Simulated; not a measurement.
# NbB2/SiC/NbB2: current against voltage, part 4 of 5

Wanted: I(V) for NbB2/SiC/NbB2. Both electrodes are NbB2 AlB2(0001); the barrier is SiC wurtzite(0001) (whole bilayers). In the first transport cell, after relaxation, the nearest pair of electrode and barrier is B–Si at 3.03 Å, along the normal, too long for a bond, at the lower face and B–Si at 2.92 Å, at a slant, too long for a bond, at the upper one. A gap without bonds adds to the barrier. All share a net of side 3.11 Å, which strains the lower electrode by +0.0 % and the barrier by +0.7 %, against typed lattice constants near PBE's. The first steps treat the bulk electrodes alone.

PBE DFT, plane waves, PAW files (the session's first sound run).

So far. Step 3 (Relaxing the interfaces): The largest force component on a free atom ends at 0.0087 eV/Å. At one or more of this run's solves the program warned of density in the dipole ramp over its bound, where dipole, forces and levels can be off. Step 4 (Current against voltage): All 5 points reached self-consistency. On every other mesh point the currents change by up to 109 %. The leads' potential repeats within 46 meV, on the large side, so longer leads could move the currents.

## Step 5: The open system: T(E)

This step: PBE DFT, plane waves, PAW files; ballistic transmission by layer matching between semi-infinite leads.

The relaxed core is set between ideal electrode layers (this cell holds 12 atomic planes between the electrodes; where that differs from the relaxed slab, whole periods were copied in or cut out without a new relaxation), which the solver continues as semi-infinite leads. A wide energy window on a coarse mesh (12×12) shows where the Fermi level lies against the barrier's bands; the projected density of states shows how far the metals' states reach in.

input.yaml

```yaml
crystal:
  lattice:
    - [3.11, 0.0, 0.0]
    - [-1.555, 2.6933390058, 0.0]
    - [0.0, 0.0, 78.6844224485]
  atoms:
    - { symbol: B, position: [0.33333333, 0.66666667, 0.0889629711] }
    - { symbol: B, position: [0.66666667, 0.33333333, 0.0889629711] }
    - { symbol: Nb, position: [0.0, 0.0, 0.1101222658] }
    - { symbol: B, position: [0.33333333, 0.66666667, 0.1312815606] }
    - { symbol: B, position: [0.66666667, 0.33333333, 0.1312815606] }
    - { symbol: Nb, position: [0.0, 0.0, 0.1524408553] }
    - { symbol: B, position: [0.33333333, 0.66666667, 0.17360015] }
    - { symbol: B, position: [0.66666667, 0.33333333, 0.17360015] }
    - { symbol: Nb, position: [0.0, 0.0, 0.1947594448] }
    - { symbol: B, position: [0.33333333, 0.66666667, 0.2159187395] }
    - { symbol: B, position: [0.66666667, 0.33333333, 0.2159187395] }
    - { symbol: Nb, position: [0.0, 0.0, 0.2370780342] }
    - { symbol: B, position: [0.33333333, 0.66666667, 0.258237329] }
    - { symbol: B, position: [0.66666667, 0.33333333, 0.258237329] }
    - { symbol: Nb, position: [0.0, 0.0, 0.2793966237] }
    - { symbol: B, position: [0.33333333, 0.66666667, 0.3005559184] }
    - { symbol: B, position: [0.66666667, 0.33333333, 0.3005559184] }
    - { symbol: Nb, position: [0.0, 0.0, 0.3217152132] }
    - { symbol: B, position: [0.33333333, 0.66666667, 0.3428745079] }
    - { symbol: B, position: [0.66666667, 0.33333333, 0.3428745079] }
    - { symbol: Nb, position: [0.0, 0.0, 0.3640338026] }
    - { symbol: B, position: [0.33333333, 0.66666667, 0.3848646104] }
    - { symbol: B, position: [0.66666667, 0.33333333, 0.3848608464] }
    - { symbol: C, position: [0.0, 0.0, 0.4189452823] }
    - { symbol: Si, position: [0.33333333, 0.66666667, 0.423431476] }
    - { symbol: C, position: [0.33333333, 0.66666667, 0.4489182481] }
    - { symbol: Si, position: [0.0, 0.0, 0.4560035286] }
    - { symbol: C, position: [0.0, 0.0, 0.4807272246] }
    - { symbol: Si, position: [0.33333333, 0.66666667, 0.4882523252] }
    - { symbol: C, position: [0.33333333, 0.66666667, 0.5129823838] }
    - { symbol: Si, position: [0.0, 0.0, 0.5200676643] }
    - { symbol: C, position: [0.0, 0.0, 0.5447913603] }
    - { symbol: Si, position: [0.33333333, 0.66666667, 0.5523164609] }
    - { symbol: C, position: [0.33333333, 0.66666667, 0.5770465195] }
    - { symbol: Si, position: [0.0, 0.0, 0.5849243891] }
    - { symbol: B, position: [0.33333333, 0.66666667, 0.6147769373] }
    - { symbol: B, position: [0.66666667, 0.33333333, 0.6141231315] }
    - { symbol: Nb, position: [0.0, 0.0, 0.6359661974] }
    - { symbol: B, position: [0.33333333, 0.66666667, 0.6571254921] }
    - { symbol: B, position: [0.66666667, 0.33333333, 0.6571254921] }
    - { symbol: Nb, position: [0.0, 0.0, 0.6782847868] }
    - { symbol: B, position: [0.33333333, 0.66666667, 0.6994440816] }
    - { symbol: B, position: [0.66666667, 0.33333333, 0.6994440816] }
    - { symbol: Nb, position: [0.0, 0.0, 0.7206033763] }
    - { symbol: B, position: [0.33333333, 0.66666667, 0.741762671] }
    - { symbol: B, position: [0.66666667, 0.33333333, 0.741762671] }
    - { symbol: Nb, position: [0.0, 0.0, 0.7629219658] }
    - { symbol: B, position: [0.33333333, 0.66666667, 0.7840812605] }
    - { symbol: B, position: [0.66666667, 0.33333333, 0.7840812605] }
    - { symbol: Nb, position: [0.0, 0.0, 0.8052405552] }
    - { symbol: B, position: [0.33333333, 0.66666667, 0.82639985] }
    - { symbol: B, position: [0.66666667, 0.33333333, 0.82639985] }
    - { symbol: Nb, position: [0.0, 0.0, 0.8475591447] }
    - { symbol: B, position: [0.33333333, 0.66666667, 0.8687184394] }
    - { symbol: B, position: [0.66666667, 0.33333333, 0.8687184394] }
    - { symbol: Nb, position: [0.0, 0.0, 0.8898777342] }
    - { symbol: B, position: [0.33333333, 0.66666667, 0.9110370289] }
    - { symbol: B, position: [0.66666667, 0.33333333, 0.9110370289] }
kpoints:
  mp_grid: { grid: [12, 12, 1] }
scf:
  occupations: { method: fermi_dirac, width: 0.1 }
  max_iter: 150
hamiltonian:
  xc: pbe
output:
  transmission:
    kmesh: [12, 12]
    e_range: [-2.5, 2.5]
    de: 0.1
    leads: [[9, 12], [46, 49]]
  dos: { projected: true, e_range: [-6, 5], de: 0.05 }
  write_potential: true
  write_density: true
  volumetric_format: npy
```

The run is started by

```sh
dft run input.yaml --threads 4 --pin off --max-ram 16384MiB --backend cpu --events-out ev --progress --plain --runs-dir out
```

Numbers of over 12 decimals in the logs are rounded to 6 here.

Log:

```text
[...]
Crystal: 58 atoms, lattice volume = 659.083 Å³
Basis set: ecut = 420 eV, 12803 PW (Γ)
Bands: 221, of which v1, the nominal top of the filled ones, is band 163 counted from 1 (162 counted from 0)
Symmetry: 6 space group operations
[...]
k-points: 19 of 144 (time reversal used)
[...]
SCF iter   1: F=—  HF=-74068.818427 eV  |F-HF|=—  |Δ(HF+E_count)|=         —  Δρ=6.28e-3  dr2=6.10e1  ethr=1.77e-3  ⟨swp⟩=7.2  Hψ=20870  notcnv=0  defer=128
[...]
SCF iter  10: F=-74068.621907 eV  HF=-74068.621907 eV  |F-HF|=5.07e-8  |Δ(HF+E_count)|=   4.24e-8  Δρ=1.74e-6  dr2=6.56e-8  ethr=3.07e-11  ⟨swp⟩=16.1  Hψ=20559  notcnv=0
SCF 1 converged in 10 iterations: F = -74068.621907 eV  dr2 = 6.56e-8
[...]
transmission: 156 of 1558 steps passed
transmission: 312 of 1558 steps passed
[...]
transmission: 1558 of 1558 steps passed
[...]
SCF converged after 10 iterations
Free energy (F): -74068.621907 eV
[...]
Internal energy: -74068.094761 eV  (E = F + TS)
E sigma→0 (E₀):  -74068.358334 eV
Entropy (-TS):   -0.527146 eV (-9.089 meV/atom)
Fermi energy:    12.026069 eV
[...]
--- Band table (eV; the first three rows and the last of 19) ---
  k-point 0: bands = [... 159 lower, 11.1208, 11.2316, 11.4138, 11.4138, 11.5641, 11.5641, 11.5732, 11.5732, ... 54 higher]
  k-point 1: bands = [... 159 lower, 11.3746, 11.3931, 11.4634, 11.4789, 11.6914, 11.6952, 11.7016, 11.7083, ... 54 higher]
  k-point 2: bands = [... 159 lower, 11.4399, 11.4431, 11.5847, 11.5860, 11.8205, 11.8329, 12.0295, 12.0354, ... 54 higher]
  k-point 18: bands = [... 159 lower, 11.9360, 12.3063, 12.3232, 12.3409, 12.3414, 12.4161, 12.9041, 12.9559, ... 54 higher]
--- Transmission ---
  basis      : 73 plane waves across, 82 finite elements along
  points     : 19, standing for a mesh of 12 x 12
  energies   : 51 from -2.500000 to 2.500000 eV about the Fermi level, 0.100000 eV apart; the leads are filled to 0.000000 eV, and channels, transmission and decay are at 0.000000 eV
  crystal 0  : B2Nb1, at the sites [9, 12], period 3.3298 Å, over 23.31 Å; its Hamiltonian steps by up to 34.7 meV: too much for a lead, lay more layers or, if its atoms are ordered, name the step of that order
    offset         : up to 0.0000 Å between an atom of the period and one for which it stands
    channels       : 1.243056e0 a spin
    conductance    : none, the energies end too early or step too widely for 300 K: set another output.transmission.e_range or a lower de, or, where they end at an eighth of basis.ecutwfc, a higher one
    slowest decay  : 0.0394 /Å at (0.2500, 0.0000)
  crystal 1  : Nb1B2, at the sites [46, 49], period 3.3298 Å, over 23.31 Å; its Hamiltonian steps by up to 32.6 meV: too much for a lead, lay more layers or, if its atoms are ordered, name the step of that order
[...]
channels       : 1.326389e0 a spin
[...]
slowest decay  : 0.0229 /Å at (0.2500, 0.0000)
  junction   : crystal 0 to crystal 1, 18.91 to 59.77 Å
    transmission   : 9.113371e-3 a spin
[...]
```

It took 5.8 min on 4 threads of Arm Neoverse V1, shared host; peak memory 4.9 GiB.

This step gave:

* level to which the leads are filled: 0 eV from the Fermi level
* transmission at the Fermi level (a spin, zone mean): 0.009113
* channels of the lower lead: 1.243
* channels of the upper lead: 1.326
* potential step in the lower lead: 34.7 meV
* potential step in the upper lead: 32.6 meV

One spin. The transmission, zone mean by energy, zero at the Fermi level:

energy (eV), transmission, zone mean and a bar:
```
    -2.50      0.085 #####################
    -2.40      0.124 ##############################
    -2.20      0.067 ################
    -2.10      0.076 ##################
    -2.00      0.076 ##################
    -1.80      0.055 #############
    -1.70      0.062 ###############
    -1.60      0.053 #############
    -1.40      0.049 ############
    -1.30      0.046 ###########
    -1.10      0.031 #######
    -1.00      0.017 ####
    -0.90      0.009 ##
    -0.70      0.004 #
    -0.60      0.001 
    -0.50      0.001 
    -0.30      0.003 #
    -0.20      0.008 ##
    -0.10      0.020 #####
     0.00      0.009 ##
     0.10      0.007 ##
     0.20      0.005 #
     0.30      0.002 #
     0.50      0.001 
     0.60      0.001 
     0.70      0.000 
     0.90      0.000 
     1.00      0.000 
     1.10      0.000 
     1.30      0.000 
     1.40      0.000 
     1.60      0.000 
     1.70      0.000 
     1.80      0.001 
     2.00      0.001 
     2.10      0.000 
     2.20      0.001 
     2.40      0.002 
     2.50      0.005 #
```

One spin. Table of open channels, zone mean by energy, zero at the Fermi level:

```
energy (eV)  lower lead  upper lead
      -2.50       0.646       0.646
      -2.30       0.354       0.354
      -2.20       0.396       0.396
      -2.00       0.229       0.229
      -1.80       0.257       0.257
      -1.60       0.438       0.438
      -1.50       0.312       0.312
      -1.30       0.521       0.521
      -1.10       0.785       0.785
      -0.90       0.743       0.743
      -0.80       0.743       0.743
      -0.60        1.03        1.03
      -0.40        1.08        1.08
      -0.30        1.20        1.20
      -0.10        1.33        1.33
       0.00        1.24        1.33
       0.10        1.35        1.35
       0.30        1.48        1.48
       0.40        1.75        1.75
       0.60        1.92        1.92
       0.80        2.12        2.12
       0.90        2.08        2.08
       1.10        1.97        1.97
       1.30        2.12        2.12
       1.50        1.95        1.95
       1.60        1.66        1.66
       1.80        1.72        1.72
       2.00        1.60        1.68
       2.20        1.90        1.90
       2.30        2.15        2.15
       2.50        2.06        1.98
```

Transmission over k1 and k2. At 0.0000 eV from the Fermi level; zeros and values more than six decades under the largest are shown at that floor.

log10 of the mean of each cell; the least values stand at a floor. Values, 12 rows by 12 columns:
```
-4.6 -7.3 -1.3 -1.9 -1.9 -1.3 -7.3 -4.6 -3.1 -2.9 -2.9 -3.1
-2.0 -1.3 -7.3 -2.7 -2.5 -2.7 -7.3 -1.3 -2.0 -2.9 -7.3 -2.9
-1.3 -1.9 -2.7 -7.3 -2.7 -2.7 -7.3 -2.7 -1.9 -1.3 -2.9 -2.9
-2.0 -1.9 -2.5 -2.7 -3.7 -7.3 -3.7 -2.7 -2.5 -1.9 -2.0 -3.1
-4.6 -1.3 -2.7 -2.7 -7.3 -7.3 -7.3 -7.3 -2.7 -2.7 -1.3 -4.6
-7.3 -7.3 -7.3 -7.3 -3.7 -7.3 -1.6 -7.3 -3.7 -7.3 -7.3 -7.3
-4.6 -4.6 -1.3 -2.7 -2.7 -7.3 -7.3 -7.3 -7.3 -2.7 -2.7 -1.3
-2.0 -3.1 -2.0 -1.9 -2.5 -2.7 -3.7 -7.3 -3.7 -2.7 -2.5 -1.9
-1.3 -2.9 -2.9 -1.3 -1.9 -2.7 -7.3 -2.7 -2.7 -7.3 -2.7 -1.9
-2.0 -2.9 -7.3 -2.9 -2.0 -1.3 -7.3 -2.7 -2.5 -2.7 -7.3 -1.3
-4.6 -3.1 -2.9 -2.9 -3.1 -4.6 -7.3 -1.3 -1.9 -1.9 -1.3 -7.3
-7.3 -4.6 -2.0 -1.3 -2.0 -4.6 -7.3 -4.6 -2.0 -1.3 -2.0 -4.6
```
Columns: k1 (b1) from -0.5 to 0.417; rows upwards: k2 (b2) from -0.5 to 0.417.

Open channels of the lower lead over k1 and k2. At 0.0000 eV from the Fermi level.

Values, 12 rows by 12 columns:
```
1.00 0.00 1.00 1.00 1.00 1.00 0.00 1.00 1.00 1.00 1.00 1.00
1.00 1.00 0.00 2.00 1.00 2.00 0.00 1.00 1.00 1.00 0.00 1.00
2.00 1.00 2.00 0.00 2.00 2.00 0.00 2.00 1.00 2.00 1.00 1.00
1.00 1.00 1.00 2.00 3.00 1.00 3.00 2.00 1.00 1.00 1.00 1.00
1.00 1.00 2.00 2.00 1.00 3.00 3.00 1.00 2.00 2.00 1.00 1.00
0.00 0.00 0.00 0.00 3.00 3.00 5.00 3.00 3.00 0.00 0.00 0.00
1.00 1.00 1.00 2.00 2.00 1.00 3.00 3.00 1.00 2.00 2.00 1.00
1.00 1.00 1.00 1.00 1.00 2.00 3.00 1.00 3.00 2.00 1.00 1.00
2.00 1.00 1.00 2.00 1.00 2.00 0.00 2.00 2.00 0.00 2.00 1.00
1.00 1.00 0.00 1.00 1.00 1.00 0.00 2.00 1.00 2.00 0.00 1.00
1.00 1.00 1.00 1.00 1.00 1.00 0.00 1.00 1.00 1.00 1.00 0.00
0.00 1.00 1.00 2.00 1.00 1.00 0.00 1.00 1.00 2.00 1.00 1.00
```
Columns: k1 (b1) from -0.5 to 0.417; rows upwards: k2 (b2) from -0.5 to 0.417.

Projected DOS an atom over height of the atomic layer and energy from the Fermi level. Layers: B2 Nb B2 Nb B2 Nb B2 Nb B2 Nb B2 Nb B2 Nb B2 SiC C Si C Si C Si C Si C Si B2 Nb B2 Nb B2 Nb B2 Nb B2 Nb B2 Nb B2 Nb B2; projections on atoms miss part of the total, and the computed bands can run out at the top of the range; a column is the mean of 3 neighbouring layers, the last of those left over.

Ten even steps from '_' (0.01 states/eV) to '@' (1.12 states/eV), each cell a mean:
```
::--::--::::::::::--::--::::
::--::--::::::--::--::--::::
--==--==--..::::::--::==----
++++--++++..::::::**--==--##
++@@++@@++__..::..@@**@@++%%
++@@**@@++______..@@++@@++##
==##==##==______::##==##==++
--##--##--______..**==**====
--**==**::______..++==**==--
::++--++::..____::++--++--::
..--::==::::____..==::==::::
--::..::::..______::..--..++
--::....--::::__....__....==
....__....----::--::__..__::
--::....--++++::::::......==
::::..::----##==----..::..--
----::--::======----::==::==
##**==****--======**==**++%%
--******==--==--==##++##++--
--##**##==::------****##**--
::======::::--::--======--::
::------::::----::--------::
```
Columns: height of the atomic layer (Å) from 8.66 to 70.8 (not evenly spaced); rows upwards: energy from the Fermi level (eV) from -6 to 5.

At the Fermi level the transmission is 0.0091, as a zone mean for one spin on this coarse mesh. At the Fermi level the layers of this cell's barrier hold from 0.0098 to 0.57 states an eV and atom. In the worse lead the potential repeats within 35 meV, which the program flags as too much for a lead, so G carries that doubt.

[end of part 4 of 5]

[Logs are printed without paths, hosts, clocks, repeated set-up lines and the standing remarks that a program may print on its own settings, such as how far it seeks lower states.]

[Hosts, paths, dates, database ids (printed as entryN), source tags and the programs' standing remarks are cut or masked in the printed files.]
